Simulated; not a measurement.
# Na2H2SO (built on the sites of a database entry of NaHO): a soft mode frozen in

Aim: this structure of Na2H2SO (built on the sites of a database entry of NaHO) is to be tested for unstable modes, and one is followed downhill.

Method: DFT PBEsol, scalar-relativistic, plane waves, PAW.

Most raw output is cut from this account.

The structure was built from a prototype and need not be the compound's stable phase.

### 1. The starting structure

The structure is orthorhombic, space group Amm2 (No. 38). The conventional cell has a = 3.773 Å, b = 3.814 Å, c = 11.841 Å, α = 90.00°, β = 90.00°, γ = 90.00°. Na has 1 O at 2.23 Å and 4 S at 2.76 Å nearest. Nearest to Na lie 6 H at 2.53 to 2.85 Å and 4 O at 2.68 Å and 1 S at 2.90 Å. Nearest to H lie 1 O at 0.98 Å. Nearest to H lie 1 S at 1.36 Å and 2 H at 2.01 Å and 2 O at 2.52 Å and 2 Na at 2.53 Å. Nearest to S lie 3 H at 1.36 to 2.78 Å and 5 Na at 2.76 to 2.90 Å. Nearest to O lie 3 H at 0.98 to 2.52 Å and 5 Na at 2.23 to 2.68 Å. Farther neighbours and most contacts between anions are not listed.

### 2. Phonons on a q mesh

The cell comes from relaxations at this level that are not shown. Stability and thermal properties need the whole zone. Linear response on a 2×2×2 q mesh gives force constants as far as a supercell of that size would, and the tensors from the zone-centre run are typed in so that the long-range dipole term is interpolated apart.

input.yaml reads:

```yaml
crystal:
  lattice:
    - [1.9071828163, -5.9202682505, 0.0]
    - [1.9071828163, 5.9202682505, 0.0]
    - [0.0, 0.0, 3.772592245]
  atoms:
    - { symbol: Na, position: [0.3198702215, 0.6801297785, 0.25] }
    - { symbol: Na, position: [0.6317228143, 0.3682771857, 0.75] }
    - { symbol: H, position: [0.0493096067, 0.9506903933, 0.25] }
    - { symbol: H, position: [0.9909204428, 0.0090795572, 0.75] }
    - { symbol: S, position: [0.8764542679, 0.1235457321, 0.75] }
    - { symbol: O, position: [0.1317226467, 0.8682773533, 0.25] }
kpoints:
  mp_grid: { grid: [6, 6, 6] }
hamiltonian:
  xc: pbesol
scf:
  occupations: { method: fixed }
output:
  eigenvalues: true
phonons:
  method: dfpt
  qmesh: [2, 2, 2]
  temperatures: { t_max: 1000, t_step: 50 }
  qpath:
    path:
      - [[0.0, 0.0, 0.0], [-0.5, 0.5, 0.0], [-0.7240557, 0.2759443, 0.0]]
      - [[-0.2759443, -0.2759443, 0.0], [0.0, 0.0, 0.0], [0.0, 0.0, -0.5], [-0.2759443, -0.2759443, -0.5]]
      - [[-0.7240557, 0.2759443, -0.5], [-0.5, 0.5, -0.5], [-0.5, 0.5, 0.0]]
      - [[0.0, 0.0, 0.0], [-0.5, 0.0, 0.0], [-0.5, 0.0, -0.5], [0.0, 0.0, -0.5], [-0.5, 0.5, -0.5]]
    npoints: 10
  non_analytic_term:
    high_frequency_dielectric_tensor: [[2.8888, 0.0, 0.0], [0.0, 2.802, 0.0], [0.0, 0.0, 3.117]]
    born_effective_charges:
      - { species: Na, tensor: [[1.0585, 0.0, 0.0], [0.0, 0.9631, 0.0], [0.0, 0.0, 1.04]] }
      - { species: Na, tensor: [[1.1236, 0.0, 0.0], [0.0, 1.3071, 0.0], [0.0, 0.0, 1.0266]] }
      - { species: H, tensor: [[0.1482, 0.0, 0.0], [0.0, 0.2224, 0.0], [0.0, 0.0, 0.4872]] }
      - { species: H, tensor: [[0.0465, 0.0, 0.0], [0.0, 0.2066, 0.0], [0.0, 0.0, 0.293]] }
      - { species: S, tensor: [[-1.1288, 0.0, 0.0], [0.0, -1.1133, 0.0], [0.0, 0.0, -1.2504]] }
      - { species: O, tensor: [[-1.248, 0.0, 0.0], [0.0, -1.5859, 0.0], [0.0, 0.0, -1.5965]] }
    source: "zone-centre run at this cell"
```

The run is started by

```sh
> dft run input.yaml --threads 8 --pin off --max-ram 14336MiB --backend cpu --events-out ev --progress --plain --runs-dir out
```

Elapsed: 3.5 min, on 8 threads of Arm Neoverse V1, shared host; peak memory 0.85 GiB.

Numbers from this step:

```
gap on the k-mesh                                       : 2.207 eV
volume per atom                                         : 14.20 Å³
sum-rule residual before enforcement                    : 0.001258 eV/Å²
lowest frequency on the path                            : -417.1 cm⁻¹
point group                                             : mm2
highest frequency on the path or at a solved wavevector : 3631 cm⁻¹
highest optical mode at the zone centre (no LO-TO term) : 3628 cm⁻¹
lowest optical zone-centre mode                         : -416.5 cm⁻¹
lowest mode on the q mesh (acoustic modes at Γ apart)   : -416.5 cm⁻¹
```

Frequencies (cm⁻¹) solved at each irreducible wavevector; negative means imaginary. Frequencies by wavevector, by row:

| q in reciprocal lattice units | star | mode 1 | mode 2 | mode 3 | mode 4 | mode 16 | mode 17 | mode 18 |
| --- | --- | --- | --- | --- | --- | --- | --- | --- |
| 0 0 0 | 1 | -416.5 | -93.4 | -59.7 | -54.3 | 701.6 | 2566 | 3628 |
| 0 0 -0.5 | 1 | -131.7 | -84.1 | -66.1 | 101.1 | 646.7 | 2558 | 3624 |
| 0 -0.5 0 | 2 | -415.3 | -49.7 | 34.7 | 57.1 | 689.4 | 2564 | 3626 |
| 0 -0.5 -0.5 | 2 | -77.4 | -62.2 | -53 | 71.1 | 639.2 | 2556 | 3623 |
| -0.5 -0.5 0 | 1 | -404.4 | -75 | -61.2 | -57.1 | 688.1 | 2568 | 3631 |
| -0.5 -0.5 -0.5 | 1 | -119.7 | -65.7 | 21.8 | 80.4 | 674.6 | 2558 | 3624 |

Interpolated from a 2×2×2 q mesh, rough between the solved points, with the LO-TO term (at Γ the limit along the path; where Γ stands inside the path, tables give the limit on arrival). Phonon branches along the path, in cm⁻¹:

| point | branch 1 | branch 2 | branch 3 | branch 4 | branch 15 | branch 16 | branch 17 | branch 18 |
| --- | --- | --- | --- | --- | --- | --- | --- | --- |
| Γ | -416 | -93 | -60 | -54 | 579 | 702 | 2568 | 3631 |
| halfway | -411 | -86 | -61 | -57 | 585 | 695 | 2568 | 3631 |
| Y | -404 | -75 | -61 | -57 | 591 | 688 | 2568 | 3630 |
| halfway | -408 | -58 | 43 | 62 | 614 | 687 | 2566 | 3628 |
| C0 | -414 | -51 | 39 | 66 | 640 | 688 | 2564 | 3626 |
| jump to Σ0 | -414 | -51 | 39 | 66 | 640 | 688 | 2564 | 3626 |
| halfway | -417 | -55 | 36 | 39 | 616 | 696 | 2564 | 3627 |
| Γ | -416 | -93 | -60 | 0 | 584 | 702 | 2566 | 3628 |
| halfway | -270 | -87 | -59 | 67 | 570 | 688 | 2562 | 3626 |
| Z | -132 | -84 | -66 | 101 | 560 | 647 | 2558 | 3624 |
| halfway | -122 | -62 | 43 | 81 | 587 | 638 | 2557 | 3623 |
| A0 | -90 | -63 | 17 | 71 | 602 | 642 | 2556 | 3623 |
| jump to E0 | -90 | -63 | 17 | 71 | 602 | 642 | 2556 | 3623 |
| halfway | -118 | -50 | 53 | 73 | 577 | 662 | 2557 | 3624 |
| T | -120 | -66 | 22 | 80 | 558 | 675 | 2558 | 3624 |
| halfway | -264 | -62 | -36 | 76 | 576 | 687 | 2562 | 3627 |
| Y | -404 | -75 | -61 | -57 | 591 | 688 | 2568 | 3630 |
| jump to Γ | -416 | -93 | -60 | 0 | 584 | 702 | 2566 | 3628 |
| halfway | -416 | -56 | -15 | 43 | 612 | 696 | 2565 | 3627 |
| S | -415 | -50 | 35 | 57 | 640 | 689 | 2564 | 3626 |
| halfway | -299 | -48 | 14 | 79 | 622 | 670 | 2560 | 3624 |
| R | -77 | -62 | -53 | 71 | 604 | 639 | 2556 | 3623 |
| halfway | -123 | -62 | 47 | 82 | 583 | 642 | 2557 | 3624 |
| Z | -132 | -84 | -66 | 101 | 560 | 647 | 2558 | 3624 |
| halfway | -125 | -66 | -60 | 92 | 559 | 661 | 2558 | 3624 |
| T | -120 | -66 | 22 | 80 | 558 | 675 | 2558 | 3624 |

Symmetry leaves 6 wavevectors to solve. The lowest mode among them, the acoustic zeros apart, lies at Γ and is imaginary, 416.5i cm⁻¹, so the energy falls along it.

### 3. The mode frozen in, largest atomic shift 0 Å

The mode followed lies at q = (0, -0.5, 0) with frequency 415.3i cm⁻¹, one of the unstable modes though not the softest. At small amplitude the distorted cell has space group no. 7 by a symmetry search on the positions. The undistorted cell that holds it gives the zero of energy on the same k mesh.

System of this step: Na2H2SO (built on the sites of a database entry of NaHO). Symmetry: Amm2, No. 38, orthorhombic system. Conventional cell: a = 3.773 Å, b = 3.814 Å, c = 11.841 Å, α = 90.00°, β = 90.00°, γ = 90.00°. Nearest to Na lie 1 O at 2.23 Å and 4 S at 2.76 Å. Nearest to Na lie 6 H at 2.53 to 2.85 Å and 4 O at 2.68 Å and 1 S at 2.90 Å. Nearest to H lie 1 O at 0.98 Å. Nearest to H lie 1 S at 1.36 Å and 2 H at 2.01 Å and 2 O at 2.52 Å and 2 Na at 2.53 Å. Nearest to S lie 3 H at 1.36 to 2.78 Å and 5 Na at 2.76 to 2.90 Å. Nearest to O lie 3 H at 0.98 to 2.52 Å and 5 Na at 2.23 to 2.68 Å. Farther neighbours and most contacts between anions are not listed.

input.yaml reads:

```yaml
crystal:
  lattice:
    - [0.0, 0.0, 3.772592245]
    - [1.9071828163, -5.9202682505, 0.0]
    - [7.6287312653, 0.0, 0.0]
  atoms:
    - { symbol: Na, position: [0.25, 0.6397404429, 0.3400648893] }
    - { symbol: Na, position: [0.25, 0.6397404429, 0.8400648893] }
    - { symbol: Na, position: [0.75, 0.2634456286, 0.1841385929] }
    - { symbol: Na, position: [0.75, 0.2634456286, 0.6841385929] }
    - { symbol: H, position: [0.25, 0.0986192135, 0.4753451966] }
    - { symbol: H, position: [0.25, 0.0986192135, 0.9753451966] }
    - { symbol: H, position: [0.75, 0.9818408856, 0.0045397786] }
    - { symbol: H, position: [0.75, 0.9818408856, 0.5045397786] }
    - { symbol: S, position: [0.75, 0.7529085359, 0.061772866] }
    - { symbol: S, position: [0.75, 0.7529085359, 0.561772866] }
    - { symbol: O, position: [0.25, 0.2634452933, 0.4341386767] }
    - { symbol: O, position: [0.25, 0.2634452933, 0.9341386767] }
kpoints:
  mp_grid: { grid: [6, 4, 4] }
hamiltonian:
  xc: pbesol
scf:
  occupations: { method: gaussian, width: 0.02 }
output:
  forces: true
  stress: true
  eigenvalues: true
```

Run time: 3.5 s. Hardware: 8 threads; peak memory 0.66 GiB.

This step gave:

| Item | Value |
| --- | --- |
| pressure | -0.001813 GPa |
| energy from the undistorted cell | 0 meV/atom |

At this level the gap is 2.21 eV on the k-mesh of the self-consistent run, which can miss the band edges.

### 4. The mode frozen in, largest atomic shift 0.32 Å

The atoms are moved along the unstable eigenvector, the largest shift by 0.32 Å, with the cell fixed.

input.yaml reads:

```yaml
crystal:
  lattice:
    - [0.0, 0.0, 3.772592245]
    - [1.9071828163, -5.9202682505, 0.0]
    - [7.6287312653, 0.0, 0.0]
  atoms:
    - { symbol: Na, position: [0.2501010331, 0.6397404429, 0.3400648893] }
    - { symbol: Na, position: [0.2498989669, 0.6397404429, 0.8400648893] }
    - { symbol: Na, position: [0.7493793369, 0.2634456286, 0.1841385929] }
    - { symbol: Na, position: [0.7506206631, 0.2634456286, 0.6841385929] }
    - { symbol: H, position: [0.2900673345, 0.0986192135, 0.4753451966] }
    - { symbol: H, position: [0.2099326655, 0.0986192135, 0.9753451966] }
    - { symbol: H, position: [0.6651776871, 0.9818408856, 0.0045397786] }
    - { symbol: H, position: [0.8348223129, 0.9818408856, 0.5045397786] }
    - { symbol: S, position: [0.7529285273, 0.7529085359, 0.061772866] }
    - { symbol: S, position: [0.7470714727, 0.7529085359, 0.561772866] }
    - { symbol: O, position: [0.2464355754, 0.2634452933, 0.4341386767] }
    - { symbol: O, position: [0.2535644246, 0.2634452933, 0.9341386767] }
kpoints:
  mp_grid: { grid: [6, 4, 4] }
hamiltonian:
  xc: pbesol
scf:
  occupations: { method: gaussian, width: 0.02 }
output:
  forces: true
  stress: true
  eigenvalues: true
```

Wall time 3.4 s (8 threads); peak memory 0.67 GiB; 25 s of CPU time.

This step gave:

* pressure: -1.108 GPa
* gap on the k-mesh: 2.253 eV
* energy from the undistorted cell: -3.189 meV/atom

The energy, extrapolated to zero smearing, is -3.19 meV/atom against the undistorted cell.

The run ends at a pressure of -1.11 GPa, with forces up to 0.81 eV/Å.

### 5. Energy along the mode, all amplitudes (two of the runs are shown above)

An imaginary frequency means negative curvature, so the energy should fall and then rise again as anharmonic terms take over.

Numbers from this step:

| Property | Result |
| --- | --- |
| depth at the lowest point sampled | 3.189 meV/atom |
| largest atomic shift at that point | 0.32 Å |

Energy from the parent against largest atomic shift:

| largest atomic shift (Å) | energy from the parent (meV/atom) |
| --- | --- |
| 0.000 | 0 |
| 0.040 | -0.109 |
| 0.080 | -0.423 |
| 0.140 | -1.20 |
| 0.220 | -2.42 |
| 0.320 | -3.19 |
| 0.450 | -0.098 |
| 0.600 | 13.8 |

Displacement at unit largest shift by atom:

| atom | x (Å) | y (Å) | z (Å) | size |
| --- | --- | --- | --- | --- |
| Na1 | 0.00 | 0.00 | 0.00 | 0.00 |
| Na2 | 0.00 | 0.00 | 0.00 | 0.00 |
| Na3 | 0.00 | 0.00 | -0.01 | 0.01 |
| Na4 | 0.00 | 0.00 | 0.01 | 0.01 |
| H5 | 0.00 | 0.00 | 0.47 | 0.47 |
| H6 | 0.00 | 0.00 | -0.47 | 0.47 |
| H7 | 0.00 | 0.00 | -1.00 | 1.00 |
| H8 | 0.00 | 0.00 | 1.00 | 1.00 |
| S9 | 0.00 | 0.00 | 0.04 | 0.04 |
| S10 | 0.00 | 0.00 | -0.04 | 0.04 |
| O11 | 0.00 | 0.00 | -0.04 | 0.04 |
| O12 | 0.00 | 0.00 | 0.04 | 0.04 |

The lowest of the steps tried is at 0.32 Å, 3.19 meV/atom below the parent; the bottom of the well need not coincide with a step.

### 6. Relaxation from the frozen mode

Starting from the lowest point found, all atoms and the cell are let go, so that strain and other modes of the same symmetry can join in.

input.yaml, as its differences from that of step 4:

```diff
@@ -23,3 +23,3 @@
 scf:
-  occupations: { method: gaussian, width: 0.02 }
+  occupations: { method: fixed }
 output:
@@ -28 +28,6 @@
   eigenvalues: true
+relax:
+  adjacent_minimum: "off"
+  f_tol: 0.002
+  max_steps: 120
+  cell: { stress_tol: 0.03 }
```

Wall time 2.2 min (8 threads); peak memory 0.75 GiB.

Step by step (22 of 31):

| step | energy less that of the first step (eV) | largest force component (eV/Å) | pressure (GPa) | volume (Å³) |
| --- | --- | --- | --- | --- |
| 1 | 0.0000 | 0.8082 | -1.11 | 170.39 |
| 2 | -0.1170 | 0.4501 | -0.53 | 167.18 |
| 4 | -0.2789 | 1.1002 | -0.71 | 161.47 |
| 5 | -0.3898 | 0.1720 | -0.21 | 164.69 |
| 7 | -0.3740 | 0.9716 | -0.27 | 161.18 |
| 8 | -0.4784 | 0.2974 | 0.08 | 162.27 |
| 10 | -0.6785 | 0.6203 | 1.00 | 157.07 |
| 11 | -0.5548 | 2.9495 | 4.42 | 152.85 |
| 12 | -0.8700 | 0.5869 | 0.67 | 157.77 |
| 14 | -1.1376 | 0.1965 | 0.13 | 163.43 |
| 15 | -1.1611 | 0.2099 | 0.09 | 165.02 |
| 17 | -1.1954 | 0.0618 | 0.00 | 164.17 |
| 18 | -1.1975 | 0.0106 | -0.03 | 164.42 |
| 20 | -1.1979 | 0.0059 | -0.01 | 164.30 |
| 21 | -1.1979 | 0.0007 | 0.00 | 164.28 |
| 22* | -1.2502 | 0.0052 | 0.39 | 164.28 |
| 24 | -1.2583 | 0.0242 | 0.03 | 167.77 |
| 25 | -1.2587 | 0.0047 | -0.01 | 167.67 |
| 27* | -1.2649 | 0.0015 | 0.05 | 167.61 |
| 28 | -1.2645 | 0.0012 | 0.01 | 168.03 |
| 30 | -1.2645 | 0.0003 | 0.00 | 168.11 |
| 31* | -1.2650 | 0.0004 | 0.00 | 168.11 |

Relaxation steps marked * repeat the geometry before them on a plane-wave basis chosen anew for their cell, so energy and pressure can jump there. Other such steps can lie between the rows shown. Relaxation steps 7, 11 were tried and not accepted.

The run keeps the 2 symmetry operations that it works with, so distortions that break them were not tested.

| cell as run | before | after | change |
| --- | --- | --- | --- |
| a (Å) | 3.773 | 4.281 | +13.5 % |
| b (Å) | 6.220 | 5.015 | -19.4 % |
| c (Å) | 7.629 | 8.234 | +7.9 % |
| α (°) | 72.14 | 72.00 | -0.2 % |
| volume (Å³/atom) | 14.20 | 14.01 | -1.3 % |

The atoms that moved most (Å, as changes of fractional coordinates times the final cell):

| atom | dx | dy | dz | length |
| --- | --- | --- | --- | --- |
| H7 | -0.133 | -0.400 | -1.006 | 1.091 |
| H8 | -0.133 | -0.400 | 1.006 | 1.091 |
| H5 | -0.099 | 0.159 | 0.600 | 0.628 |
| H6 | -0.099 | 0.159 | -0.600 | 0.628 |
| O12 | -0.400 | 0.353 | -0.015 | 0.534 |
| O11 | -0.400 | 0.353 | 0.015 | 0.534 |
| Na4 | 0.236 | 0.204 | -0.003 | 0.313 |
| Na3 | 0.236 | 0.204 | 0.003 | 0.313 |

The relaxed structure:

```
Na H S O
1.0
     0.00000    0.00000    4.28083
     1.76527   -4.69402    0.00000
     8.22516    0.37501    0.00000
Na H S O
4 4 2 2
Cartesian
  4.0551 -3.0398 1.0702
  8.1677 -2.8523 1.0702
  2.2161 -0.9631 3.2106
  6.3286 -0.7756 3.2107
  3.9852 -0.1253 1.8413
  8.0978 0.0622 0.2991
  1.6379 -5.0068 1.8413
  5.7504 -4.8193 4.5799
  2.1030 -3.6640 3.2106
  6.2156 -3.4764 3.2106
  3.6363 -0.7206 1.0702
  7.7489 -0.5331 1.0702
```

Numbers from this step:

| Quantity | Value |
| --- | --- |
| pressure | 0.001834 GPa |
| gap on the k-mesh | 2.393 eV |
| volume per atom | 14.01 Å³ |

The distorted start has space group Pc; the relaxation ends in Pm.

### 7. The new phase in its own primitive cell

The relaxed structure is symmetrised, reduced to its primitive cell and relaxed tightly, as its phonons need.

System of this step: Na2H2SO (built on the sites of a database entry of NaHO). It takes space group Pm (No. 6, monoclinic). The conventional cell has a = 4.117 Å, b = 4.281 Å, c = 5.015 Å, α = 90.00°, β = 108.00°, γ = 90.00°. Nearest to Na lie 2 O at 2.36 to 2.73 Å and 4 H at 2.58 to 3.02 Å and 4 S at 2.96 to 3.07 Å. Na has 4 H at 2.39 to 2.79 Å and 2 O at 2.58 Å and 3 S at 2.70 to 3.12 Å nearest. Nearest to H lie 1 O at 1.03 Å and 1 H at 1.54 Å and 1 S at 1.97 Å and 2 Na at 2.39 to 2.58 Å. S has 2 H at 1.97 Å and 7 Na at 2.70 to 3.12 Å nearest. O has 2 H at 1.03 Å and 4 Na at 2.36 to 2.73 Å nearest. Farther neighbours and most contacts between anions are not listed.

input.yaml reads:

```yaml
crystal:
  lattice:
    - [4.116852907, 0.0, 0.0]
    - [0.0, 4.2808269983, 0.0]
    - [-1.5496456115, 0.0, 4.7695525538]
  atoms:
    - { symbol: Na, position: [0.3038801729, 0.5, 0.6753888569] }
    - { symbol: Na, position: [0.5568190894, 0.0, 0.222881214] }
    - { symbol: H, position: [0.058572188, 0.3198704982, 0.0642952502] }
    - { symbol: H, position: [0.058572188, 0.6801295018, 0.0642952502] }
    - { symbol: S, position: [0.826647214, 0.0, 0.7874812195] }
    - { symbol: O, position: [0.1955091475, 0.5, 0.185658209] }
kpoints:
  mp_grid: { grid: [6, 6, 6] }
hamiltonian:
  xc: pbesol
scf:
  occupations: { method: fixed }
output:
  forces: true
  stress: true
  eigenvalues: true
relax:
  adjacent_minimum: "off"
  f_tol: 0.001
  max_steps: 60
  cell: { stress_tol: 0.01 }
```

Run time: 15 s. Hardware: 8 threads; peak memory 0.59 GiB.

Little changed from the start: no atom moved by 0.005 Å and no cell edge by 0.1 %.

Numbers from this step:

```
pressure           : 1.60e-4 GPa
gap on the k-mesh  : 2.394 eV
direct gap on mesh : 2.498 eV
```

The largest force component left is 0.33 meV/Å and the pressure is 0.000 GPa, within the tolerances set. The cell now holds 14.01 Å³/atom.

[end of part 1 of 2]

[Logs are printed without paths, hosts, clocks, repeated set-up lines and the standing remarks that a program may print on its own settings, such as how far it seeks lower states.]

[Hosts, paths, dates, database ids (printed as entryN), source tags and the programs' standing remarks are cut or masked in the printed files.]
